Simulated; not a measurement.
## GeSe (Pnma): bands and screening cutoff converge together

Wanted: the G0W0 gap of GeSe (Pnma) over a grid of bands and cutoffs.

Calculated with an electronic-structure code; G0W0 on PBE, plane waves, PAW.

The database entry behind the starting cell differs from later determinations by our own check (about 0.3 % short), so it need not match the best structure at ambient conditions.

### 1. The starting structure

Symmetry: Pnma, No. 62, orthorhombic system. Conventional cell: a = 10.790 Å, b = 3.820 Å, c = 4.380 Å, α = 90.00°, β = 90.00°, γ = 90.00°. Nearest to Ge lie 3 Se at 2.54 to 2.58 Å. Nearest to Se lie 3 Ge at 2.54 to 2.58 Å. Farther neighbours and most contacts between anions are not listed.

The cell and positions come from the Crystallography Open Database and are kept as given unless a step says otherwise. The default PAW set here is soft_2. Its files were made with PBE.

### 2. 144 empty bands, screening to 50 eV

G0W0 replaces the xc potential by the self-energy, built once from these orbitals. Only a window of levels is corrected, while the sums run over the empty bands that the input names.

input.yaml

```yaml
crystal:
  lattice:
    - [10.79, 0.0, 0.0]
    - [0.0, 3.82, 0.0]
    - [0.0, 0.0, 4.38]
  atoms:
    - { symbol: Ge, position: [0.121, 0.75, 0.894] }
    - { symbol: Ge, position: [0.621, 0.75, 0.606] }
    - { symbol: Ge, position: [0.379, 0.25, 0.394] }
    - { symbol: Ge, position: [0.879, 0.25, 0.106] }
    - { symbol: Se, position: [0.852, 0.75, 0.497] }
    - { symbol: Se, position: [0.352, 0.75, 0.003] }
    - { symbol: Se, position: [0.648, 0.25, 0.997] }
    - { symbol: Se, position: [0.148, 0.25, 0.503] }
kpoints:
  mp_grid: { grid: [2, 4, 4] }
hamiltonian:
  xc: pbe
scf:
  occupations: { method: fixed }
gw:
  n_empty_bands: 144
  ecut_chi: 50
  qp_bands: [v2, c2]
  qp_kpoints: band_edges
  screening: { model: contour_deformation }
```

On the command line:

```bash
$ dft run input.yaml --threads 3 --pin off --max-ram 64512MiB --backend cuda --events-out ev --progress --plain --runs-dir out --devices 1 --max-vram 24GiB  # rebuilt from the run's record
```

Numbers of over 12 decimals in the logs are rounded to 6 here.

Log:

```text
GPUs: using 1 of 1 available (devices: 1).
Engine: dft, x86_64-unknown-linux-gnu
Pseudopotentials: kind: paw
Pseudopotential: Ge, paw, valence charge 14, recommended cutoff 420 eV (normal), Ge.paw
Pseudopotential: Se, paw, valence charge 16, recommended cutoff 420 eV (normal), Se.paw
Functional definition: PBE
  parameter kappa = 0.804
  parameter beta = 0.066725
  exchange = pbe_x(kappa = kappa, mu = beta*pi^2/3)
  correlation = pbe_c(beta = beta)
device memory: the entry about to start is reckoned to put 3.3 GiB on a device that reports 63.4 GiB free (of which the cap on the GPU budget leaves the run 24.0 GiB)
GPU FFT provider: cuFFT
GPU libraries: cuBLAS 13.8.1, cuFFT 12.4.0, cuSOLVER 12.3.2
Crystal: 8 atoms, lattice volume = 180.534 Å³
Basis set: ecut = 420 eV, 3547 PW (Γ)
Bands: 72, of which v1, the nominal top of the filled ones, is band 60 counted from 1 (59 counted from 0)
Symmetry: 8 space group operations
Space group: Pnma (ITA 62), of the structure as read, at distance tolerance 5.7e-5 Å
k-points: 18 of 32
Non-local potential: Ge, projectors of the file, l = 0: 2, l = 1: 2, l = 2: 3, l = 3: 1
Non-local potential: Se, projectors of the file, l = 0: 2, l = 1: 2, l = 2: 3, l = 3: 1
PAW form: soft (Blöchl's): semilocal exchange-correlation on the pseudo side does not see the compensation charge
PAW one-centre angular grid: Ge, 590 points (default); XC on 64 Gauss nodes
PAW one-centre angular grid: Se, 590 points (default); XC on 64 Gauss nodes
Initial density: superposition of atomic densities (neutral atoms: chi_scale 0, normalization atom), corrected by the library's trained network
Initial wavefunctions: pseudopotential atomic-orbital guess
GPU buffer pool allocated for 60750 grid points (all kernels)
GPU transforms: local potential and band sums: pruned to the plane-wave sphere, on 75×25×30
Functional: x = pbe(κ = 0.804, μ = 0.219515), c = pbe(β = 0.066725)
SCF iter   1: F=—  HF=-39057.960856 eV  |F-HF|=—  |Δ(HF+E_count)|=         —  Δρ=1.20e-3  dr2=2.92e-3  ethr=1.77e-3  ⟨swp⟩=4.7  Hψ=3907  notcnv=0  defer=169
preconditioner: auto → Resta (q_TF=auto, 2.549 Å⁻¹)  ε∞=2.7  [insulator: Δε(μ)=0.725 eV  Ē_g=18.729 eV  n_scr=56 (ndim 8)  ℏωp=24.7 eV  f_vac=0.000  ε∞_Penn≈2.7]
SCF iter   2: F=—  HF=-39057.959407 eV  |F-HF|=—  |Δ(HF+E_count)|=   1.45e-3  Δρ=6.62e-4  dr2=6.73e-4  ethr=2.43e-6  ⟨swp⟩=2.0  Hψ=2616  notcnv=0  defer=174
SCF iter   3: F=—  HF=-39057.959946 eV  |F-HF|=—  |Δ(HF+E_count)|=   5.40e-4  Δρ=1.82e-4  dr2=5.09e-5  ethr=5.60e-7  ⟨swp⟩=2.1  Hψ=2318  notcnv=0  defer=174
SCF iter   4: F=—  HF=-39057.959953 eV  |F-HF|=—  |Δ(HF+E_count)|=   7.09e-6  Δρ=7.34e-5  dr2=9.99e-6  ethr=4.24e-8  ⟨swp⟩=2.0  Hψ=2274  notcnv=0  defer=102
SCF iter   5: F=—  HF=-39057.959961 eV  |F-HF|=—  |Δ(HF+E_count)|=   7.28e-6  Δρ=2.01e-5  dr2=6.67e-7  ethr=8.32e-9  ⟨swp⟩=2.0  Hψ=1546  notcnv=0  defer=102
SCF iter   6: F=-39057.959961 eV  HF=-39057.959961 eV  |F-HF|=2.80e-8  |Δ(HF+E_count)|=   6.91e-7  Δρ=8.03e-6  dr2=8.71e-8  ethr=8.33e-11  ⟨swp⟩=8.4  Hψ=4827  notcnv=0
SCF 1 converged in 6 iterations: F = -39057.959961 eV  dr2 = 8.71e-8
[...]
device memory: the entry about to start is reckoned to put 4.1 GiB (of the 4.2 GiB reckoned in all, the device holds 0.1 GiB already) on a device that reports 62.4 GiB free (of which the cap on the GPU budget leaves the run 23.9 GiB)
NSCF: frozen V_eff on 18 k-points
[...]
device memory: the entry about to start is reckoned to put 4.3 GiB on a device that reports 62.4 GiB free (of which the cap on the GPU budget leaves the run 24.0 GiB)
NSCF: frozen V_eff on 18 k-points
G₀W₀ screening: q 1/18
[... further progress lines ...]
SCF converged after 6 iterations
Free energy (F): -39057.959961 eV
Harris-Foulkes:  -39057.959961 eV  (|F-HF|=2.80e-8)
Internal energy: -39057.959961 eV  (E = F + TS)
E sigma→0 (E₀):  -39057.959961 eV
Fermi energy:    8.793721 eV
--- Per-component energies (eV) ---
  E_band       = -2051.183854
  E_kinetic    = 913.896568
  E_local      = -18633.190185  (includes V_loc(G=0)·N_el)
  E_nonlocal   = -725.059171
  E_hartree    = 8692.323330
  E_xc         = -719.331544
  E_vxc        = -650.568595  (∫ρ·V_xc dr)
  E_paw        = -15705.687457  (= ΣΔE_a)
  E_vpaw       = -340.895308  (= ΣTr[D̂ρ^β])
  E_aug_tail   = -0.001201  (compensation charges beyond the density's cutoff)
  E_ewald      = -12880.910302
  E_smearing   = -0.000000  (= −TS)
  E_closure    = 0.000000  (closes the sum)
  Σ components = -39057.959961   (vs F -39057.959961, Δ=0.00e0)
--- Band table (eV; the first three rows and the last of 18) ---
  k-point 0: bands = [... 56 lower, 7.5557, 7.7794, 8.0614, 8.7937, 9.5286, 11.5444, 11.6368, 11.6587, ... 8 higher]
  k-point 1: bands = [... 56 lower, 7.5078, 7.8733, 8.5459, 8.6624, 9.9320, 10.4118, 10.9888, 11.2972, ... 8 higher]
  k-point 2: bands = [... 56 lower, 7.8805, 7.8805, 8.4950, 8.4950, 10.2372, 10.2372, 10.9857, 10.9857, ... 8 higher]
  k-point 17: bands = [... 56 lower, 7.3853, 7.3853, 7.3853, 7.3853, 11.4481, 11.4481, 11.4481, 11.4481, ... 8 higher]
--- G₀W₀: contour deformation, 7 samples at zero and on the imaginary axis and 1 off it, 32 q-points, 144 empty bands' worth ---
  eigenvalues of the whole cell's RPA ε∞ on this k-mesh (on a slab, of 1 + 4πα/V) = 13.3540, 14.4427, 21.7820; static W/v taken at q = 0 is 0.063454
  gw.qp_kpoints: band_edges: 11 of 18 stored k-points solved, in 1 pass; an edge of the gap read off the rows below is read off those points alone
    valence top: of the k-points left out ik 10 came nearest to being solved in a further pass, in band 60 (counted from 1, as in the quasiparticle table): it holds the edge there only if its correction is more favourable than any solved in that band by at least 0.490 eV; those differ by 0.187 eV
    conduction bottom: of the k-points left out ik 5 came nearest to being solved in a further pass, in band 62 (counted from 1, as in the quasiparticle table): it holds the edge there only if its correction is more favourable than any solved in that band by at least 1.055 eV; those differ by 0.152 eV
    ik  band        ε_KS         Σx   Σc(E_QP)       V_xc       Z   E_QP_lin       E_QP  E_QP is
     0    59      8.0614   -16.3148     1.9306   -14.3697  0.7490     8.0470     8.0470  root
     0    60      8.7937   -16.4935     1.5147   -15.0888  0.7592     8.9036     8.9038  root
     0    61      9.5286    -8.6635    -3.1184   -12.1042  0.7740     9.8523     9.8509  root
     0    62     11.5444    -7.9055    -3.7237   -11.9070  0.7654    11.8237    11.8222  root
     1    59      8.5459   -16.6621     1.5870   -15.1857  0.7579     8.6563     8.6565  root
     1    60      8.6624   -16.4026     1.4032   -15.1380  0.7590     8.8007     8.8010  root
     1    61      9.9320    -8.7047    -3.2476   -12.3092  0.7724    10.2908    10.2888  root
     1    62     10.4118    -9.4416    -3.2825   -13.1510  0.7727    10.8417    10.8387  root
     2    59      8.4950   -15.7455     1.1083   -14.7829  0.7620     8.6404     8.6407  root
     2    60      8.4950   -15.7455     1.1083   -14.7829  0.7620     8.6404     8.6407  root
     2    61     10.2372    -9.9019    -3.0121   -13.3262  0.7718    10.6519    10.6494  root
     2    62     10.2372    -9.9019    -3.0121   -13.3262  0.7718    10.6519    10.6494  root
     3    59      8.1167   -15.9068     1.6596   -14.2558  0.7525     8.1253     8.1253  root
     3    60      8.3110   -16.2172     1.4782   -14.8399  0.7567     8.4119     8.4120  root
[...]
12    62     10.4242    -9.1919    -3.2718   -12.8593  0.7691    10.8225    10.8199  root
    15    59      7.2763   -15.5597     1.7683   -13.7629  0.7449     7.2478     7.2478  root
    15    60      7.2763   -15.5597     1.7683   -13.7629  0.7449     7.2478     7.2478  root
    15    61     10.3731    -9.3487    -3.2572   -12.9991  0.7704    10.7689    10.7663  root
    15    62     10.3731    -9.3487    -3.2572   -12.9991  0.7704    10.7689    10.7663  root
```

Run time: 21 s. Hardware: 1 × NVIDIA H100 80GB HBM3 (shared by 3 runs) with 3 threads of AMD EPYC 7R13 (Zen 3), shared host; peak memory 1.5 GiB; 34 s of CPU time.

Reading the cycles: dr2 is the Hartree energy of the density residual (eV), the measure of convergence; HF is the Harris–Foulkes estimate of the energy, which meets the free energy F at convergence.

This step gave:

```
bands summed                                 : 204
RPA ε∞ on this mesh (eigenvalues)            : 13.35, 14.44, 21.78
plane waves in the screening matrix          : 141
q-points in the mesh                         : 32
G0W0 gap on the mesh                         : 0.9471 eV
k of the valence top                         : 0, 0, 0
k of the conduction bottom                   : 0, 0, 0
starting gap on the mesh                     : 0.7349 eV
Z at the valence top                         : 0.7592
Z at the conduction bottom                   : 0.7740
least direct G0W0 gap on the computed points : 0.9471 eV
```

The gap on the mesh goes from 0.73 eV to 0.95 eV, a correction of +0.21 eV. Between the two edge states, bare exchange in place of the xc potential would open the gap by 4.85 eV, and correlation takes back 4.63 eV.

### 3. 753 empty bands, screening to 50 eV

Changes to input.yaml since step 2:

```diff
@@ -21,3 +21,3 @@
 gw:
-  n_empty_bands: 144
+  n_empty_bands: 753
   ecut_chi: 50
```

Log:

```text
GPUs: using 1 of 1 available (devices: 1).
[...]
GPU FFT provider: cuFFT
GPU libraries: cuBLAS 13.8.1, cuFFT 12.4.0, cuSOLVER 12.3.2
Crystal: 8 atoms, lattice volume = 180.534 Å³
Basis set: ecut = 420 eV, 3547 PW (Γ)
Bands: 72, of which v1, the nominal top of the filled ones, is band 60 counted from 1 (59 counted from 0)
Symmetry: 8 space group operations
[...]
k-points: 18 of 32
[...]
1    62     10.4118    -9.4416    -3.5226   -13.1510  0.7733    10.5991    10.5986  root
[...]
15    59      7.2763   -15.5597     1.5600   -13.7629  0.7463     7.0382     7.0395  root
    15    60      7.2763   -15.5597     1.5600   -13.7629  0.7463     7.0382     7.0395  root
    15    61     10.3731    -9.3487    -3.4940   -12.9991  0.7710    10.5299    10.5295  root
    15    62     10.3731    -9.3487    -3.4940   -12.9991  0.7710    10.5299    10.5295  root
[key lines of the parts left out:]
SCF converged after 6 iterations
Free energy (F): -39057.959961 eV
Fermi energy:    8.793721 eV
```

It took 95 s on 1 × NVIDIA H100 80GB HBM3 (shared by 3 runs) with 3 threads; peak memory 2.7 GiB.

Numbers from this step:

| Item | Value |
| --- | --- |
| bands summed | 813 |
| RPA ε∞ on this mesh (eigenvalues) | 13.37, 14.46, 21.81 |
| plane waves in the screening matrix | 141 |
| G0W0 gap on the mesh | 0.9577 eV |
| k of the valence top | 0, 0, 0 |
| k of the conduction bottom | 0, 0, 0 |
| starting gap on the mesh | 0.7349 eV |
| least direct G0W0 gap on the computed points | 0.9577 eV |

Against the run with 2×4×4 mesh, 144 empty bands, screening to 50 eV, the gap moves by +0.011 eV.

### 4. 409 empty bands, screening to 100 eV

Another rung: the empty bands reach about as high as the screening cutoff, so the two stay in balance.

Changes to input.yaml since step 3:

```diff
@@ -21,4 +21,4 @@
 gw:
-  n_empty_bands: 753
-  ecut_chi: 50
+  n_empty_bands: 409
+  ecut_chi: 100
   qp_bands: [v2, c2]
```

Log:

```text
GPUs: using 1 of 1 available (devices: 1).
[...]
GPU FFT provider: cuFFT
GPU libraries: cuBLAS 13.8.1, cuFFT 12.4.0, cuSOLVER 12.3.2
Crystal: 8 atoms, lattice volume = 180.534 Å³
Basis set: ecut = 420 eV, 3547 PW (Γ)
Bands: 72, of which v1, the nominal top of the filled ones, is band 60 counted from 1 (59 counted from 0)
Symmetry: 8 space group operations
[...]
k-points: 18 of 32
[...]
1    62     10.4118    -9.4416    -3.6044   -13.1510  0.7701    10.5169    10.5167  root
[...]
15    59      7.2763   -15.5597     1.4165   -13.7629  0.7418     6.8925     6.8960  root
    15    60      7.2763   -15.5597     1.4165   -13.7629  0.7418     6.8925     6.8960  root
    15    61     10.3731    -9.3487    -3.5731   -12.9991  0.7679    10.4506    10.4504  root
    15    62     10.3731    -9.3487    -3.5731   -12.9991  0.7679    10.4506    10.4504  root
[key lines of the parts left out:]
SCF converged after 6 iterations
Free energy (F): -39057.959961 eV
Fermi energy:    8.793721 eV
```

It took 20 s on 1 × NVIDIA H100 80GB HBM3 (shared by 3 runs) with 3 threads; peak memory 2.2 GiB; 34 s of CPU time.

The G0W0 gap on the mesh is 1.075 eV.

### 5. 2130 empty bands, screening to 100 eV

Changes to input.yaml since step 4:

```diff
@@ -21,3 +21,3 @@
 gw:
-  n_empty_bands: 409
+  n_empty_bands: 2130
   ecut_chi: 100
```

Log:

```text
GPUs: using 1 of 1 available (devices: 1).
[...]
GPU FFT provider: cuFFT
GPU libraries: cuBLAS 13.8.1, cuFFT 12.4.0, cuSOLVER 12.3.2
Crystal: 8 atoms, lattice volume = 180.534 Å³
Basis set: ecut = 420 eV, 3547 PW (Γ)
Bands: 72, of which v1, the nominal top of the filled ones, is band 60 counted from 1 (59 counted from 0)
Symmetry: 8 space group operations
[...]
k-points: 18 of 32
[...]
1    62     10.4118    -9.4416    -3.7296   -13.1510  0.7708    10.3916    10.3916  root
[...]
15    59      7.2763   -15.5597     1.2988   -13.7629  0.7427     6.7720     6.7783  root
    15    60      7.2763   -15.5597     1.2988   -13.7629  0.7427     6.7720     6.7783  root
    15    61     10.3731    -9.3487    -3.6944   -12.9991  0.7685    10.3291    10.3291  root
    15    62     10.3731    -9.3487    -3.6944   -12.9991  0.7685    10.3291    10.3291  root
[key lines of the parts left out:]
SCF converged after 6 iterations
Free energy (F): -39057.959961 eV
Fermi energy:    8.793721 eV
```

The job ended after 4.5 min (1 × NVIDIA H100 80GB HBM3 (shared by 3 runs) with 3 threads; peak memory 7.8 GiB).

The G0W0 gap on the mesh is 1.098 eV.

### 6. 144 empty bands, screening to 150 eV

Changes to input.yaml since step 5:

```diff
@@ -21,4 +21,4 @@
 gw:
-  n_empty_bands: 2130
-  ecut_chi: 100
+  n_empty_bands: 144
+  ecut_chi: 150
   qp_bands: [v2, c2]
```

Log:

```text
GPUs: using 1 of 1 available (devices: 1).
[...]
GPU FFT provider: cuFFT
GPU libraries: cuBLAS 13.8.1, cuFFT 12.4.0, cuSOLVER 12.3.2
Crystal: 8 atoms, lattice volume = 180.534 Å³
Basis set: ecut = 420 eV, 3547 PW (Γ)
Bands: 72, of which v1, the nominal top of the filled ones, is band 60 counted from 1 (59 counted from 0)
Symmetry: 8 space group operations
[...]
k-points: 18 of 32
[...]
1    62     10.4118    -9.4416    -3.2899   -13.1510  0.7706    10.8342    10.8313  root
[...]
15    59      7.2763   -15.5597     1.7137   -13.7629  0.7415     7.1931     7.1932  root
    15    60      7.2763   -15.5597     1.7137   -13.7629  0.7415     7.1931     7.1932  root
    15    61     10.3731    -9.3487    -3.2646   -12.9991  0.7682    10.7614    10.7589  root
    15    62     10.3731    -9.3487    -3.2646   -12.9991  0.7682    10.7614    10.7589  root
[key lines of the parts left out:]
SCF converged after 6 iterations
Free energy (F): -39057.959961 eV
Fermi energy:    8.793721 eV
```

It took 39 s on 1 × NVIDIA H100 80GB HBM3 (shared by 3 runs) with 3 threads; peak memory 2.9 GiB.

The G0W0 gap on the mesh is 1.029 eV.

### 7. 753 empty bands, screening to 150 eV

Changes to input.yaml since step 6:

```diff
@@ -21,3 +21,3 @@
 gw:
-  n_empty_bands: 144
+  n_empty_bands: 753
   ecut_chi: 150
```

Log:

```text
GPUs: using 1 of 1 available (devices: 1).
[...]
GPU FFT provider: cuFFT
GPU libraries: cuBLAS 13.8.1, cuFFT 12.4.0, cuSOLVER 12.3.2
Crystal: 8 atoms, lattice volume = 180.534 Å³
Basis set: ecut = 420 eV, 3547 PW (Γ)
Bands: 72, of which v1, the nominal top of the filled ones, is band 60 counted from 1 (59 counted from 0)
Symmetry: 8 space group operations
[...]
k-points: 18 of 32
[...]
1    62     10.4118    -9.4416    -3.7407   -13.1510  0.7701    10.3805    10.3805  root
[...]
15    59      7.2763   -15.5597     1.2706   -13.7629  0.7418     6.7430     6.7502  root
    15    60      7.2763   -15.5597     1.2706   -13.7629  0.7418     6.7430     6.7502  root
    15    61     10.3731    -9.3487    -3.7069   -12.9991  0.7678    10.3167    10.3167  root
    15    62     10.3731    -9.3487    -3.7069   -12.9991  0.7678    10.3167    10.3167  root
[key lines of the parts left out:]
SCF converged after 6 iterations
Free energy (F): -39057.959961 eV
Fermi energy:    8.793721 eV
```

Elapsed: 53 s, on 1 × NVIDIA H100 80GB HBM3 (shared by 3 runs) with 3 threads; peak memory 3.7 GiB.

The G0W0 gap on the mesh is 1.140 eV.

[end of part 1 of 2]

[Paths, hosts, dates, memory and timing lines, banners, echoed tables and standing remarks are left out of the program output.]

[Logs are printed without paths, hosts, clocks, repeated set-up lines and the standing remarks that a program may print on its own settings, such as how far it seeks lower states.]

[Runs of the session that timed out or met a known fault of the program may be left out.]

[Cells called generated may have been cut or substituted from an entry of the Crystallography Open Database or the Materials Project.]

[Hosts, paths, dates, database ids (printed as entryN), source tags and the programs' standing remarks are cut or masked in the printed files.]
